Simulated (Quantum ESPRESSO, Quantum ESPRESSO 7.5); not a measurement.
**C(100) 2×1, H on each dimer atom of both faces, stepped through the number of layers**

Aim: how the results for C(100) 2×1, H on each dimer atom of both faces change with the number of layers.

Calculated with Quantum ESPRESSO 7.5; plane-wave DFT, PBE, GBRV ultrasoft pseudopotentials.

## Step 1: Set-up

The structure is cubic, space group Fd-3m (No. 227). Conventional cell: a = 3.570 Å, b = 3.570 Å, c = 3.570 Å, α = 90.00°, β = 90.00°, γ = 90.00°. Nearest to C lie 4 C at 1.55 Å.

Set-up: All atoms relax in a periodic cell with 16 Å of vacuum in the starting cell; runs with a sawtooth field of 0 and 0.1 V/Å and a dipole correction follow on the relaxed atoms, and bands along a path. Fermi-Dirac smearing of 0.002 Ry. The slabs take the lattice constants of the bulk relaxed by the same program.

Members 9 and 11 took the same steps and show in the table alone.

## Step 2: Variable-cell relaxation of the reference

The bulk crystal is relaxed in cell and atoms; the members are built on its lattice constants.

Input file ref.vc.in:

```
&control
  prefix = 'ref.vc'
  outdir = './out'
  pseudo_dir = './pseudo'
  nstep = 40
  forc_conv_thr = 0.0003
  calculation = 'vc-relax'
/
&system
  ibrav = 0
  nat = 4
  ntyp = 1
  ecutwfc = 50
  ecutrho = 250
  occupations = 'smearing'
  smearing = 'fd'
  degauss = 0.002
/
&electrons
  conv_thr = 1e-09
  mixing_beta = 0.4
  electron_maxstep = 120
/
&ions
/
&cell
  press_conv_thr = 0.3
/
ATOMIC_SPECIES
  C   12.0110  c_pbe_v1.2.uspp.F.UPF
CELL_PARAMETERS angstrom
  2.52437120883597 0.00000000000000 0.00000000000000
  0.00000000000000 2.52437120883597 0.00000000000000
  0.00000000000000 0.00000000000000 3.57000000000000
ATOMIC_POSITIONS crystal
  C   0.000000000000 0.000000000000 0.000000000000
  C   0.500000000000 0.000000000000 0.250000000000
  C   0.500000000000 0.500000000000 0.500000000000
  C   0.000000000000 0.500000000000 0.750000000000
K_POINTS automatic
  9 9 6 0 0 0
```

Launch:

```
$ OMP_NUM_THREADS=1 mpirun -n 4 pw.x -nk 4 -in ref.vc.in > ref.vc.out
```

The log of the run:

```text
Program PWSCF v.7.5 starts
[citation notice left out]

     Parallel version (MPI & OpenMP), running on       4 processor cores
     Number of MPI processes:                 4
     Threads/MPI process:                     1

     MPI processes distributed on     1 nodes
[...]
Current dimensions of program PWSCF are:
     Max number of different atomic species (ntypx) = 10
     Max number of k-points (npk) =  40000
     Max angular momentum in pseudopotentials (lmaxx) =  4
     Found identity + ( -0.5000 -0.5000 -0.5000) symmetry
     This is a supercell, fractional translations are disabled
     Message from routine setup:
     using ibrav=0 with symmetry is DISCOURAGED, use correct ibrav instead

     K-points division:     npool     =       4
     Subspace diagonalization in iterative solution of the eigenvalue problem:
     a serial algorithm will be used

     G-vector sticks info
     --------------------
     sticks:   dense  smooth     PW     G-vecs:    dense   smooth      PW
     Sum         441     357    121                10169     7387    1337

     Using Slab Decomposition

     bravais-lattice index     =            0
     lattice parameter (alat)  =       4.7704  a.u.
     unit-cell volume          =     153.5222 (a.u.)^3
     number of atoms/cell      =            4
     number of atomic types    =            1
     number of electrons       =        16.00
     number of Kohn-Sham states=           12
     kinetic-energy cutoff     =      50.0000  Ry
     charge density cutoff     =     250.0000  Ry
     scf convergence threshold =      1.0E-09
     mixing beta               =       0.4000
     number of iterations used =            8  plain     mixing
     energy convergence thresh.=      1.0E-04
     force convergence thresh. =      3.0E-04
     press convergence thresh. =      3.0E-01
     Exchange-correlation= SLA  PW   PBE  PBE
                           (   1   4   3   4   0   0   0)
     nstep                     =           40

     celldm(1)=   4.770370  celldm(2)=   0.000000  celldm(3)=   0.000000
     celldm(4)=   0.000000  celldm(5)=   0.000000  celldm(6)=   0.000000

     crystal axes: (cart. coord. in units of alat)
               a(1) = (   1.000000   0.000000   0.000000 )
               a(2) = (   0.000000   1.000000   0.000000 )
               a(3) = (   0.000000   0.000000   1.414214 )

     reciprocal axes: (cart. coord. in units 2 pi/alat)
               b(1) = (  1.000000  0.000000  0.000000 )
               b(2) = (  0.000000  1.000000  0.000000 )
               b(3) = (  0.000000  0.000000  0.707107 )

     PseudoPot. # 1 for C  read from file:
     ./pseudo/c_pbe_v1.2.uspp.F.UPF
     Pseudo is Ultrasoft + core correction, Zval =  4.0
     Generated by new atomic code, or converted to UPF format
     Using radial grid of  721 points,  4 beta functions with:
                l(1) =   0
                l(2) =   0
                l(3) =   1
                l(4) =   1
     Q(r) pseudized with  8 coefficients,  rinner =    1.100   1.100   1.100

     atomic species   valence    mass     pseudopotential
     C                 4.00    12.01100     C ( 1.00)

      8 Sym. Ops. (no inversion) found

   Cartesian axes

     site n.     atom                  positions (alat units)
         1        C      tau(   1) = (   0.0000000   0.0000000   0.0000000  )
         2        C      tau(   2) = (   0.5000000   0.0000000   0.3535534  )
         3        C      tau(   3) = (   0.5000000   0.5000000   0.7071068  )
         4        C      tau(   4) = (   0.0000000   0.5000000   1.0606602  )

     number of k points=    60  Fermi-Dirac smearing, width (Ry)=  0.0020
                       cart. coord. in units 2pi/alat
        k(    1) = (   0.0000000   0.0000000   0.0000000), wk =   0.0041152
        k(    2) = (   0.0000000   0.0000000   0.1178511), wk =   0.0082305
        k(    3) = (   0.0000000   0.0000000   0.2357023), wk =   0.0082305
        k(    4) = (   0.0000000   0.0000000  -0.3535534), wk =   0.0041152
        k(    5) = (   0.0000000   0.1111111   0.0000000), wk =   0.0164609
        k(    6) = (   0.0000000   0.1111111   0.1178511), wk =   0.0329218
        k(    7) = (   0.0000000   0.1111111   0.2357023), wk =   0.0329218
        k(    8) = (   0.0000000   0.1111111  -0.3535534), wk =   0.0164609
        k(    9) = (   0.0000000   0.2222222   0.0000000), wk =   0.0164609
        k(   10) = (   0.0000000   0.2222222   0.1178511), wk =   0.0329218
[...]
k(   60) = (   0.4444444   0.4444444  -0.3535534), wk =   0.0164609

     Dense  grid:    10169 G-vectors     FFT dimensions: (  25,  25,  36)

     Smooth grid:     7387 G-vectors     FFT dimensions: (  24,  24,  32)

     Estimated max dynamical RAM per process >      11.75 MB

     Estimated total dynamical RAM >      39.55 MB

     Initial potential from superposition of free atoms

     starting charge      15.9998, renormalised to      16.0000
     Starting wfcs are   16 randomized atomic wfcs

     total cpu time spent up to now is        0.3 secs

     per-process dynamical memory:    12.8 Mb

     Self-consistent Calculation

     iteration #  1     ecut=    50.00 Ry     beta= 0.40
     Davidson diagonalization with overlap
     ethr =  1.00E-02,  avg # of iterations =  2.7

     total cpu time spent up to now is        0.6 secs

     total energy              =     -45.93794574 Ry
     estimated scf accuracy    <       0.22717678 Ry

     iteration #  2     ecut=    50.00 Ry     beta= 0.40
[...]
total energy              =     -45.91817797 Ry
     estimated scf accuracy    <       0.05978099 Ry

     iteration #  3     ecut=    50.00 Ry     beta= 0.40
[...]
total energy              =     -45.92339565 Ry
     estimated scf accuracy    <       0.00052016 Ry

     iteration #  4     ecut=    50.00 Ry     beta= 0.40
[...]
total energy              =     -45.92357482 Ry
     estimated scf accuracy    <       0.00004511 Ry

     iteration #  5     ecut=    50.00 Ry     beta= 0.40
[...]
total energy              =     -45.92358306 Ry
     estimated scf accuracy    <       0.00000122 Ry

     iteration #  6     ecut=    50.00 Ry     beta= 0.40
[...]
total energy              =     -45.92358339 Ry
     estimated scf accuracy    <       0.00000017 Ry

[...]
C                0.5000000000       -0.0000000000        0.2500000039
C                0.5000000000        0.5000000000        0.5000000000
C                0.0000000000        0.5000000000        0.7499999961
End final coordinates

[...]
Final scf calculation at the relaxed structure.
     The G-vectors are recalculated for the final unit cell
     Results may differ from those at the preceding step.

     G-vector sticks info
     --------------------
     sticks:   dense  smooth     PW     G-vecs:    dense   smooth      PW
     Sum         441     357    121                10169     7387    1337

     Using Slab Decomposition

     bravais-lattice index     =            0
     lattice parameter (alat)  =       4.7704  a.u.
     unit-cell volume          =     153.7208 (a.u.)^3
     number of atoms/cell      =            4
     number of atomic types    =            1
     number of electrons       =        16.00
     number of Kohn-Sham states=           12
     kinetic-energy cutoff     =      50.0000  Ry
     charge density cutoff     =     250.0000  Ry
     scf convergence threshold =      1.0E-09
     mixing beta               =       0.4000
     number of iterations used =            8  plain     mixing
     press convergence thresh. =      3.0E-01
     Exchange-correlation= SLA  PW   PBE  PBE
                           (   1   4   3   4   0   0   0)

     celldm(1)=   4.770370  celldm(2)=   0.000000  celldm(3)=   0.000000
     celldm(4)=   0.000000  celldm(5)=   0.000000  celldm(6)=   0.000000

     crystal axes: (cart. coord. in units of alat)
               a(1) = (   1.000434   0.000000   0.000000 )
               a(2) = (   0.000000   1.000434   0.000000 )
               a(3) = (   0.000000   0.000000   1.414815 )

     reciprocal axes: (cart. coord. in units 2 pi/alat)
               b(1) = (  0.999566 -0.000000  0.000000 )
               b(2) = ( -0.000000  0.999566  0.000000 )
               b(3) = (  0.000000  0.000000  0.706806 )

     PseudoPot. # 1 for C  read from file:
     ./pseudo/c_pbe_v1.2.uspp.F.UPF
     Pseudo is Ultrasoft + core correction, Zval =  4.0
     Generated by new atomic code, or converted to UPF format
     Using radial grid of  721 points,  4 beta functions with:
                l(1) =   0
                l(2) =   0
                l(3) =   1
                l(4) =   1
     Q(r) pseudized with  8 coefficients,  rinner =    1.100   1.100   1.100

     atomic species   valence    mass     pseudopotential
     C                 4.00    12.01100     C ( 1.00)

      8 Sym. Ops. (no inversion) found

   Cartesian axes

     site n.     atom                  positions (alat units)
         1        C      tau(   1) = (   0.0000000   0.0000000   0.0000000  )
         2        C      tau(   2) = (   0.5002169   0.0000000   0.3537037  )
         3        C      tau(   3) = (   0.5002169   0.5002169   0.7074075  )
         4        C      tau(   4) = (   0.0000000   0.5002169   1.0611112  )

     number of k points=    60  Fermi-Dirac smearing, width (Ry)=  0.0020
                       cart. coord. in units 2pi/alat
        k(    1) = (   0.0000000   0.0000000   0.0000000), wk =   0.0041152
        k(    2) = (   0.0000000   0.0000000   0.1178010), wk =   0.0082305
        k(    3) = (   0.0000000   0.0000000   0.2356021), wk =   0.0082305
        k(    4) = (   0.0000000   0.0000000  -0.3534031), wk =   0.0041152
        k(    5) = (  -0.0000000   0.1110629   0.0000000), wk =   0.0164609
        k(    6) = (  -0.0000000   0.1110629   0.1178010), wk =   0.0329218
        k(    7) = (  -0.0000000   0.1110629   0.2356021), wk =   0.0329218
        k(    8) = (  -0.0000000   0.1110629  -0.3534031), wk =   0.0164609
        k(    9) = (  -0.0000000   0.2221258   0.0000000), wk =   0.0164609
        k(   10) = (  -0.0000000   0.2221258   0.1178010), wk =   0.0329218
[...]
k(   60) = (   0.4442517   0.4442517  -0.3534031), wk =   0.0164609

     Dense  grid:    10169 G-vectors     FFT dimensions: (  25,  25,  36)

     Smooth grid:     7387 G-vectors     FFT dimensions: (  24,  24,  32)

     Estimated max dynamical RAM per process >      11.83 MB

     Estimated total dynamical RAM >      39.87 MB

     Initial potential from superposition of free atoms

     starting charge      15.9998, renormalised to      16.0000
     Starting wfcs are   16 randomized atomic wfcs

     total cpu time spent up to now is        4.8 secs

     per-process dynamical memory:    12.9 Mb

     Self-consistent Calculation

     iteration #  1     ecut=    50.00 Ry     beta= 0.40
     Davidson diagonalization with overlap
     c_bands:  1 eigenvalues not converged
     ethr =  1.00E-06,  avg # of iterations = 13.4

     total cpu time spent up to now is        5.5 secs

     total energy              =     -45.93614349 Ry
     estimated scf accuracy    <       0.23284977 Ry

[...]
iteration #  7     ecut=    50.00 Ry     beta= 0.40
[...]
End of self-consistent calculation

          k = 0.0000 0.0000 0.0000 (   919 PWs)   bands (ev):

    -8.1258   0.5543   0.5543   6.9997   6.9997  13.2725  13.2725  13.2726
    18.0450  18.0450  18.8537  18.8539

          k = 0.0000 0.0000 0.1178 (   919 PWs)   bands (ev):

    -7.8704  -1.9611   3.3067   7.2485   7.2485  12.3664  12.3664  12.6600
    17.5008  18.6596  19.1851  19.9785

          k = 0.0000 0.0000 0.2356 (   915 PWs)   bands (ev):

    -7.1078  -4.1202   6.1189   7.9839   7.9839  10.7123  10.7123  11.0400
    17.4336  18.1992  21.0238  22.2708

          k = 0.0000 0.0000-0.3534 (   912 PWs)   bands (ev):

    -5.8499  -5.8499   8.7720   8.7720   9.1684   9.1684   9.1684   9.1684
    17.7186  17.7186  23.5173  23.5173

          k =-0.0000 0.1111 0.0000 (   929 PWs)   bands (ev):

    -7.8988   0.6243   0.7581   5.9651   7.1889  12.1088  12.4062  13.1311
    18.2291  19.0842  19.5165  19.7735

          k =-0.0000 0.1111 0.1178 (   927 PWs)   bands (ev):

    -7.6440  -1.7725   3.2821   6.3268   7.4322  10.7200  12.3238  12.7088
    18.1516  19.4790  20.0684  20.2887

[...]
the Fermi energy is    14.8053 ev

!    total energy              =     -45.92358818 Ry
     estimated scf accuracy    <          3.8E-10 Ry
     smearing contrib. (-TS)   =       0.00000000 Ry
     internal energy E=F+TS    =     -45.92358818 Ry

     The total energy is F=E-TS. E is the sum of the following terms:
     one-electron contribution =      16.01282855 Ry
     hartree contribution      =       3.87464533 Ry
     xc contribution           =     -14.73040792 Ry
     ewald contribution        =     -51.08065414 Ry

     convergence has been achieved in   7 iterations

     Forces acting on atoms (cartesian axes, Ry/au):

     atom    1 type  1   force =     0.00000000    0.00000000    0.00000000
     atom    2 type  1   force =     0.00000000    0.00000000   -0.00000009
     atom    3 type  1   force =     0.00000000    0.00000000    0.00000000
     atom    4 type  1   force =     0.00000000    0.00000000    0.00000009

     Total force =     0.000000     Total SCF correction =     0.000004
     SCF correction compared to forces is large: reduce conv_thr to get better values

     Computing stress (Cartesian axis) and pressure

          total   stress  (Ry/bohr**3)                   (kbar)     P=        0.00
   0.00000009   0.00000000   0.00000000            0.01        0.00        0.00
   0.00000000   0.00000009   0.00000000            0.00        0.01        0.00
   0.00000000   0.00000000  -0.00000012            0.00        0.00       -0.02

[...]
=------------------------------------------------------------------------------=
   JOB DONE.
=------------------------------------------------------------------------------=
```

It took 7.6 s on 4 MPI ranks of Arm Neoverse V1, shared host; peak memory 0.2 GiB; 30 s of CPU time.

Little changed from the start: no atom moved by 0.005 Å and no cell edge by 0.1 %.

 The last row is no step: it is a fresh SCF in the final cell with a new plane-wave basis, -0 meV from the row before.

Read from the output:

* free energy: -624.8222 eV
* Fermi energy: 14.81 eV

## Step 3: Self-consistent run of the reference

A bulk run at that cell gives the reference energy and levels.

Input file ref.bulk.in:

```
&control
  prefix = 'ref.bulk'
  outdir = './out'
  pseudo_dir = './pseudo'
  calculation = 'scf'
  tprnfor = .true.
/
&system
  ibrav = 0
  nat = 4
  ntyp = 1
  ecutwfc = 40
  ecutrho = 200
  occupations = 'smearing'
  smearing = 'fd'
  degauss = 0.002
  nbnd = 12
/
&electrons
  conv_thr = 1e-09
  mixing_beta = 0.4
  electron_maxstep = 120
/
ATOMIC_SPECIES
  C   12.0110  c_pbe_v1.2.uspp.F.UPF
CELL_PARAMETERS angstrom
  2.52546646600000 0.00000000000000 0.00000000000000
  0.00000000000000 2.52546646600000 0.00000000000000
  0.00000000000000 0.00000000000000 3.57151800100000
ATOMIC_POSITIONS crystal
  C   0.000000000000 0.000000000000 0.000000000000
  C   0.500000000000 0.000000000000 0.250000003900
  C   0.500000000000 0.500000000000 0.500000000000
  C   0.000000000000 0.500000000000 0.749999996100
K_POINTS automatic
  9 9 6 0 0 0
```

Launch:

```
$ OMP_NUM_THREADS=1 mpirun -n 4 pw.x -nk 4 -in ref.bulk.in > ref.bulk.out
```

The log of the run:

```text
[banner, memory and clock lines left out]
Program PWSCF v.7.5 starts
[citation notice left out]

[...]
Message from routine setup:
[...]
bravais-lattice index     =            0
     lattice parameter (alat)  =       4.7724  a.u.
     unit-cell volume          =     153.7208 (a.u.)^3
     number of atoms/cell      =            4
     number of atomic types    =            1
     number of electrons       =        16.00
     number of Kohn-Sham states=           12
     kinetic-energy cutoff     =      40.0000  Ry
     charge density cutoff     =     200.0000  Ry
     scf convergence threshold =      1.0E-09
     mixing beta               =       0.4000
     number of iterations used =            8  plain     mixing
     Exchange-correlation= SLA  PW   PBE  PBE
                           (   1   4   3   4   0   0   0)

[...]
PseudoPot. # 1 for C  read from file:
     ./pseudo/c_pbe_v1.2.uspp.F.UPF
     Pseudo is Ultrasoft + core correction, Zval =  4.0
     Generated by new atomic code, or converted to UPF format
     Using radial grid of  721 points,  4 beta functions with:
                l(1) =   0
                l(2) =   0
                l(3) =   1
                l(4) =   1
     Q(r) pseudized with  8 coefficients,  rinner =    1.100   1.100   1.100

     atomic species   valence    mass     pseudopotential
     C                 4.00    12.01100     C ( 1.00)

      8 Sym. Ops. (no inversion) found

[...]
number of k points=    60  Fermi-Dirac smearing, width (Ry)=  0.0020
[...]
Dense  grid:     7387 G-vectors     FFT dimensions: (  24,  24,  32)

     Smooth grid:     5271 G-vectors     FFT dimensions: (  20,  20,  27)

     Initial potential from superposition of free atoms

     starting charge      15.9998, renormalised to      16.0000
     Starting wfcs are   16 randomized atomic wfcs

     per-process dynamical memory:    10.0 Mb

     Self-consistent Calculation

     iteration #  1     ecut=    40.00 Ry     beta= 0.40
     Davidson diagonalization with overlap
     ethr =  1.00E-02,  avg # of iterations =  2.6

     total energy              =     -45.93666848 Ry
     estimated scf accuracy    <       0.22647294 Ry

     iteration #  2     ecut=    40.00 Ry     beta= 0.40
[...]
total energy              =     -45.91705924 Ry
     estimated scf accuracy    <       0.05957135 Ry

     iteration #  3     ecut=    40.00 Ry     beta= 0.40
[...]
total energy              =     -45.92225915 Ry
     estimated scf accuracy    <       0.00052125 Ry

     iteration #  4     ecut=    40.00 Ry     beta= 0.40
[...]
total energy              =     -45.92243621 Ry
     estimated scf accuracy    <       0.00004223 Ry

     iteration #  5     ecut=    40.00 Ry     beta= 0.40
[...]
total energy              =     -45.92244389 Ry
     estimated scf accuracy    <       0.00000119 Ry

     iteration #  6     ecut=    40.00 Ry     beta= 0.40
[...]
total energy              =     -45.92244418 Ry
     estimated scf accuracy    <       0.00000015 Ry

     iteration #  7     ecut=    40.00 Ry     beta= 0.40
[...]
total energy              =     -45.92244420 Ry
     estimated scf accuracy    <          1.4E-09 Ry

     iteration #  8     ecut=    40.00 Ry     beta= 0.40
[...]
End of self-consistent calculation

          k = 0.0000 0.0000 0.0000 (   673 PWs)   bands (ev):

    -8.1260   0.5543   0.5543   7.0005   7.0005  13.2740  13.2740  13.2741
    18.0453  18.0453  18.8554  18.8555

          k = 0.0000 0.0000 0.1179 (   657 PWs)   bands (ev):

    -7.8706  -1.9610   3.3069   7.2494   7.2494  12.3678  12.3678  12.6614
    17.5016  18.6612  19.1855  19.9805

[...]
the Fermi energy is    14.8067 ev

!    total energy              =     -45.92244421 Ry
     estimated scf accuracy    <          5.2E-11 Ry
     smearing contrib. (-TS)   =       0.00000000 Ry
     internal energy E=F+TS    =     -45.92244421 Ry

     The total energy is F=E-TS. E is the sum of the following terms:
     one-electron contribution =      16.01424678 Ry
     hartree contribution      =       3.87405639 Ry
     xc contribution           =     -14.73009321 Ry
     ewald contribution        =     -51.08065417 Ry

     convergence has been achieved in   8 iterations

     Forces acting on atoms (cartesian axes, Ry/au):

     atom    1 type  1   force =     0.00000000    0.00000000    0.00000000
     atom    2 type  1   force =     0.00000000    0.00000000   -0.00000003
     atom    3 type  1   force =     0.00000000    0.00000000    0.00000000
     atom    4 type  1   force =     0.00000000    0.00000000    0.00000003

     Total force =     0.000000     Total SCF correction =     0.000005
     SCF correction compared to forces is large: reduce conv_thr to get better values

[...]
```

It took 1.8 s on 4 MPI ranks; peak memory 0.09 GiB; 6.9 s of CPU time.

This step gave:

- free energy: -624.8067 eV
- valence top, on the run's zero: 13.27 eV
- conduction bottom, on the run's zero: 17.43 eV
- gap by band count: 4.160 eV

(Part 1 of 10 ends here.)

[Logs are printed without paths, hosts, clocks, repeated set-up lines and the standing remarks that a program may print on its own settings, such as how far it seeks lower states.]

[Hosts, paths, dates, database ids (printed as entryN), source tags and the programs' standing remarks are cut or masked in the printed files.]

[Maps of the electrostatic potential energy from the unnamed code leave out the sawtooth potential of an applied field or a dipole correction, so their vacuum need not be flat; planar profiles and work functions include it.]
